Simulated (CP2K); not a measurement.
# NEXAFS of aminocyclopropane from linear-response TDDFT, part 2 of 2

Where do the core excitations of aminocyclopropane lie (C K edge), and which settings decide that?

CP2K 2026.2; core excitations of aminocyclopropane by linear-response TDDFT with core-valence separation.

So far. Step 2 (Geometry): The optimisation converged. Bond lengths (Å): N1–C2 1.449, C2–C3 1.502, C2–C4 1.521, C3–C4 1.521, N–H 1.022, C–H 1.089 to 1.092. Step 4 (GW2X correction, C K edge): Against PBEh(45%) in aug-cc-pVDZ, the leading lines move by +5.82 eV (C2, to 290.62) and +5.96 eV (C3, to 289.93).

## Step 5: Another functional, C K edge

Level of this step: core excitations by linear-response TDDFT with core-valence separation, all-electron GAPW, PBE (CP2K).

Changed: functional from PBEh(45%) to PBE.

Input file run.inp:

```
&GLOBAL
  PROJECT mol
  RUN_TYPE ENERGY
  PRINT_LEVEL LOW
  PREFERRED_DIAG_LIBRARY SCALAPACK
&END GLOBAL
&FORCE_EVAL
  &DFT
    BASIS_SET_FILE_NAME EMSL_BASIS_SETS
    POTENTIAL_FILE_NAME POTENTIAL
    AUTO_BASIS RI_XAS MEDIUM
    CHARGE 0
    &MGRID
      CUTOFF 300
      REL_CUTOFF 50
      NGRIDS 5
    &END MGRID
    &QS
      METHOD GAPW
    &END QS
    &POISSON
      PERIODIC NONE
      PSOLVER WAVELET
    &END POISSON
    &SCF
      SCF_GUESS ATOMIC
      EPS_SCF 1.0E-07
      MAX_SCF 60
    &END SCF
    &XC
      &XC_FUNCTIONAL
        &PBE
        &END PBE
      &END XC_FUNCTIONAL
    &END XC
    &XAS_TDP
      &DONOR_STATES
        DEFINE_EXCITED BY_INDEX
        ATOM_LIST 2 3
        STATE_TYPES 1s 1s
        N_SEARCH 4
        LOCALIZE
      &END DONOR_STATES
      TAMM_DANCOFF T
      N_EXCITED 30
      GRID C 150 200
      &KERNEL
        RI_REGION 3
        &XC_FUNCTIONAL
          &PBE
          &END PBE
        &END XC_FUNCTIONAL
      &END KERNEL
    &END XAS_TDP
    &LOCALIZE
    &END LOCALIZE
  &END DFT
  &SUBSYS
    &CELL
      ABC 13 13 13
      PERIODIC NONE
    &END CELL
    &TOPOLOGY
      &CENTER_COORDINATES
      &END CENTER_COORDINATES
    &END TOPOLOGY
    &COORD
      N     1.499024    0.527753    0.417239
      C     0.254135    0.473751   -0.323273
      C    -1.036364    0.259438    0.414114
      C    -0.538260   -0.804178   -0.552498
      H     1.419395    0.010874    1.294793
      H     2.255589    0.092460   -0.115107
      H     0.224596    1.203201   -1.134729
      H    -1.904802    0.855263    0.137767
      H    -0.969614    0.037855    1.479801
      H    -1.064989   -0.934851   -1.497533
      H    -0.138711   -1.721567   -0.120574
    &END COORD
    &KIND N
      BASIS_SET aug-cc-pVDZ
      POTENTIAL ALL
    &END KIND
    &KIND C
      BASIS_SET aug-cc-pVDZ
      POTENTIAL ALL
    &END KIND
    &KIND H
      BASIS_SET aug-cc-pVDZ
      POTENTIAL ALL
    &END KIND
  &END SUBSYS
&END FORCE_EVAL
```

Run with:

```console
OMP_NUM_THREADS=2 cp2k.psmp -i run.inp -o run.out
```

Numbers of over 12 decimals in the logs are rounded to 6 here.

The log of the run:

```text
 [... SCF ...]
 Total energy:                                              -173.034370
 [...]
  # Start of calculations for donor state of type 1s for atom   2 of kind C
    The following localized MO(s) have been associated with the donor state(s)
    based on the overlap with the components of a minimal STO basis:
                                             Spin   MO index     overlap(sum)
                                                1          2          0.98622
[...]
Mulliken population analysis retricted to the associated MO(s) yields:
                                                  Spin  MO index     charge
                                                     1         3      0.989
    Calculations done:
    First singlet XAS excitation energy (eV):                268.845937
  !===========================================================================!
  !     End of TDDFPT driven X-rays absorption spectroscopy calculations      !
  !===========================================================================!
 ENERGY| Total FORCE_EVAL ( QS ) energy [hartree]           -173.034370
```

The job ended after 62 s (2 threads of Arm Neoverse N1, shared host; peak memory 1.2 GiB; 1.7 min of CPU time).

Against PBEh(45%) in aug-cc-pVDZ, the leading line moves by -14.71 eV, to 269.26 eV; the strength of C3's goes from 0.0062 to 0.0020, so the two may not be the same state. For C2 the rule picks another line of the list in the two runs, so no shift is given. The next line of C3 over the strength cut lies 1.65 eV higher, against 0.24.

## Step 6: Another basis, C K edge

Changed: basis from aug-cc-pVDZ to 6-311G**.

Input file run.inp:

```
&GLOBAL
  PROJECT mol
  RUN_TYPE ENERGY
  PRINT_LEVEL LOW
  PREFERRED_DIAG_LIBRARY SCALAPACK
&END GLOBAL
&FORCE_EVAL
  &DFT
    BASIS_SET_FILE_NAME EMSL_BASIS_SETS
    POTENTIAL_FILE_NAME POTENTIAL
    AUTO_BASIS RI_XAS MEDIUM
    CHARGE 0
    &MGRID
      CUTOFF 300
      REL_CUTOFF 50
      NGRIDS 5
    &END MGRID
    &QS
      METHOD GAPW
    &END QS
    &POISSON
      PERIODIC NONE
      PSOLVER WAVELET
    &END POISSON
    &SCF
      SCF_GUESS ATOMIC
      EPS_SCF 1.0E-07
      MAX_SCF 60
    &END SCF
    &XC
      &XC_FUNCTIONAL
        &HYB_GGA_XC_PBEH
          _BETA 0.45
        &END HYB_GGA_XC_PBEH
      &END XC_FUNCTIONAL
      &HF
        FRACTION 0.45
        &MEMORY
          MAX_MEMORY 4800
        &END MEMORY
      &END HF
    &END XC
    &XAS_TDP
      &DONOR_STATES
        DEFINE_EXCITED BY_INDEX
        ATOM_LIST 2 3
        STATE_TYPES 1s 1s
        N_SEARCH 4
        LOCALIZE
      &END DONOR_STATES
      TAMM_DANCOFF T
      N_EXCITED 30
      GRID C 150 200
      &KERNEL
        RI_REGION 3
        &XC_FUNCTIONAL
          &HYB_GGA_XC_PBEH
            _BETA 0.45
          &END HYB_GGA_XC_PBEH
        &END XC_FUNCTIONAL
        &EXACT_EXCHANGE
          FRACTION 0.45
        &END EXACT_EXCHANGE
      &END KERNEL
    &END XAS_TDP
    &LOCALIZE
    &END LOCALIZE
  &END DFT
  &SUBSYS
    &CELL
      ABC 13 13 13
      PERIODIC NONE
    &END CELL
    &TOPOLOGY
      &CENTER_COORDINATES
      &END CENTER_COORDINATES
    &END TOPOLOGY
    &COORD
      N     1.499024    0.527753    0.417239
      C     0.254135    0.473751   -0.323273
      C    -1.036364    0.259438    0.414114
      C    -0.538260   -0.804178   -0.552498
      H     1.419395    0.010874    1.294793
      H     2.255589    0.092460   -0.115107
      H     0.224596    1.203201   -1.134729
      H    -1.904802    0.855263    0.137767
      H    -0.969614    0.037855    1.479801
      H    -1.064989   -0.934851   -1.497533
      H    -0.138711   -1.721567   -0.120574
    &END COORD
    &KIND N
      BASIS_SET 6-311G**
      POTENTIAL ALL
    &END KIND
    &KIND C
      BASIS_SET 6-311G**
      POTENTIAL ALL
    &END KIND
    &KIND H
      BASIS_SET 6-311G**
      POTENTIAL ALL
    &END KIND
  &END SUBSYS
&END FORCE_EVAL
```

The log of the run:

```text
 [... SCF ...]
 Total energy:                                              -173.100191
 [...]
  # Start of calculations for donor state of type 1s for atom   2 of kind C
    The following localized MO(s) have been associated with the donor state(s)
    based on the overlap with the components of a minimal STO basis:
                                             Spin   MO index     overlap(sum)
                                                1          2          0.99905
[...]
Mulliken population analysis retricted to the associated MO(s) yields:
                                                  Spin  MO index     charge
                                                     1         3      1.000
    Calculations done:
    First singlet XAS excitation energy (eV):                284.435920
  !===========================================================================!
  !     End of TDDFPT driven X-rays absorption spectroscopy calculations      !
  !===========================================================================!
 ENERGY| Total FORCE_EVAL ( QS ) energy [hartree]           -173.100191
```

Run time: 59 s. Hardware: 2 threads; peak memory 1.3 GiB.

Against PBEh(45%) in aug-cc-pVDZ, the leading lines move by +0.37 eV (C2, to 285.17) and +0.47 eV (C3, to 284.44); the strength of C2's goes from 0.0129 to 0.0241. The next line of C2 over the strength cut lies 0.70 eV higher, against 0.53.

```csv
atom,energy (eV),states,"strength, one atom"
"C2 (bonded to 2 C, N and H)",285.17,1,0.0241
,285.87,1,0.0497
,286.42,1,0.0164
,287.31,1,0.0018
C3 (bonded to 2 C and 2 H),284.44,1,0.0198
,284.46,1,0.0205
,284.93,1,0.0384
,286.04,1,0.0016
```

## Step 7: Full TDDFT, C K edge

Changed: the Tamm–Dancoff approximation dropped. The orbitals of the earlier run with this functional and basis are copied in, so most of the SCF is skipped.

Input file run.inp:

```
&GLOBAL
  PROJECT mol
  RUN_TYPE ENERGY
  PRINT_LEVEL LOW
  PREFERRED_DIAG_LIBRARY SCALAPACK
&END GLOBAL
&FORCE_EVAL
  &DFT
    BASIS_SET_FILE_NAME EMSL_BASIS_SETS
    POTENTIAL_FILE_NAME POTENTIAL
    AUTO_BASIS RI_XAS MEDIUM
    CHARGE 0
    &MGRID
      CUTOFF 300
      REL_CUTOFF 50
      NGRIDS 5
    &END MGRID
    &QS
      METHOD GAPW
    &END QS
    &POISSON
      PERIODIC NONE
      PSOLVER WAVELET
    &END POISSON
    &SCF
      SCF_GUESS RESTART
      EPS_SCF 1.0E-07
      MAX_SCF 60
    &END SCF
    &XC
      &XC_FUNCTIONAL
        &HYB_GGA_XC_PBEH
          _BETA 0.45
        &END HYB_GGA_XC_PBEH
      &END XC_FUNCTIONAL
      &HF
        FRACTION 0.45
        &MEMORY
          MAX_MEMORY 4800
        &END MEMORY
      &END HF
    &END XC
    &XAS_TDP
      &DONOR_STATES
        DEFINE_EXCITED BY_INDEX
        ATOM_LIST 2 3
        STATE_TYPES 1s 1s
        N_SEARCH 4
        LOCALIZE
      &END DONOR_STATES
      TAMM_DANCOFF F
      N_EXCITED 30
      GRID C 150 200
      &KERNEL
        RI_REGION 3
        &XC_FUNCTIONAL
          &HYB_GGA_XC_PBEH
            _BETA 0.45
          &END HYB_GGA_XC_PBEH
        &END XC_FUNCTIONAL
        &EXACT_EXCHANGE
          FRACTION 0.45
        &END EXACT_EXCHANGE
      &END KERNEL
    &END XAS_TDP
    &LOCALIZE
    &END LOCALIZE
  &END DFT
  &SUBSYS
    &CELL
      ABC 13 13 13
      PERIODIC NONE
    &END CELL
    &TOPOLOGY
      &CENTER_COORDINATES
      &END CENTER_COORDINATES
    &END TOPOLOGY
    &COORD
      N     1.499024    0.527753    0.417239
      C     0.254135    0.473751   -0.323273
      C    -1.036364    0.259438    0.414114
      C    -0.538260   -0.804178   -0.552498
      H     1.419395    0.010874    1.294793
      H     2.255589    0.092460   -0.115107
      H     0.224596    1.203201   -1.134729
      H    -1.904802    0.855263    0.137767
      H    -0.969614    0.037855    1.479801
      H    -1.064989   -0.934851   -1.497533
      H    -0.138711   -1.721567   -0.120574
    &END COORD
    &KIND N
      BASIS_SET aug-cc-pVDZ
      POTENTIAL ALL
    &END KIND
    &KIND C
      BASIS_SET aug-cc-pVDZ
      POTENTIAL ALL
    &END KIND
    &KIND H
      BASIS_SET aug-cc-pVDZ
      POTENTIAL ALL
    &END KIND
  &END SUBSYS
&END FORCE_EVAL
```

The log of the run:

```text
 [... SCF ...]
 Total energy:                                              -173.081919
 [...]
  # Start of calculations for donor state of type 1s for atom   2 of kind C
    The following localized MO(s) have been associated with the donor state(s)
    based on the overlap with the components of a minimal STO basis:
                                             Spin   MO index     overlap(sum)
                                                1          2          0.99059
[...]
Mulliken population analysis retricted to the associated MO(s) yields:
                                                  Spin  MO index     charge
                                                     1         3      0.992
    Calculations done:
    First singlet XAS excitation energy (eV):                283.971076
  !===========================================================================!
  !     End of TDDFPT driven X-rays absorption spectroscopy calculations      !
  !===========================================================================!
 ENERGY| Total FORCE_EVAL ( QS ) energy [hartree]           -173.081919
```

Wall time 33 s (2 threads); peak memory 1.6 GiB.

Against PBEh(45%) in aug-cc-pVDZ, the leading lines stay where they were.

## Step 8: The C K edge level by level

```csv
level,exact exchange (%),C2 (eV),C3 (eV)
PBE,0,271.77*,269.26
PBEh(45%),45,284.80,283.97
PBEh(45%) + GW2X,45,290.62,289.93
```

Leading lines; a star marks one with a weaker line over the strength cut below it.

## Step 9: Outcome

```
C 1s ionisation energy, PBEh(45%) + GW2X  : C2 292.52 and C3 291.80 eV
C K edge, leading lines, PBEh(45%) + GW2X : C2 290.62 eV and C3 289.93 eV
```

What this shows: At PBEh(45%) + GW2X the leading lines run from C3 (bonded to 2 C and 2 H) to C2 (bonded to 2 C, N and H) over 0.69 eV. Lines are vertical, at one geometry, with no vibrational structure. GW2X ionisation energies and lines can be off by 1 to 2 eV either way, and a good line position may hide errors that cancel. Atoms with the same bonds but other surroundings in this conformer are left out. These values hold no scalar relativity, about 0.1 eV for C 1s. Rydberg lines, and the discretised continuum above threshold, depend on the basis and the box.

[Banner, clock and machine lines of the logs are left out without a mark of their own.]

[Logs are printed without paths, hosts, clocks, repeated set-up lines and the standing remarks that a program may print on its own settings, such as how far it seeks lower states.]

[Hosts, paths, dates, database ids (printed as entryN), source tags and the programs' standing remarks are cut or masked in the printed files.]
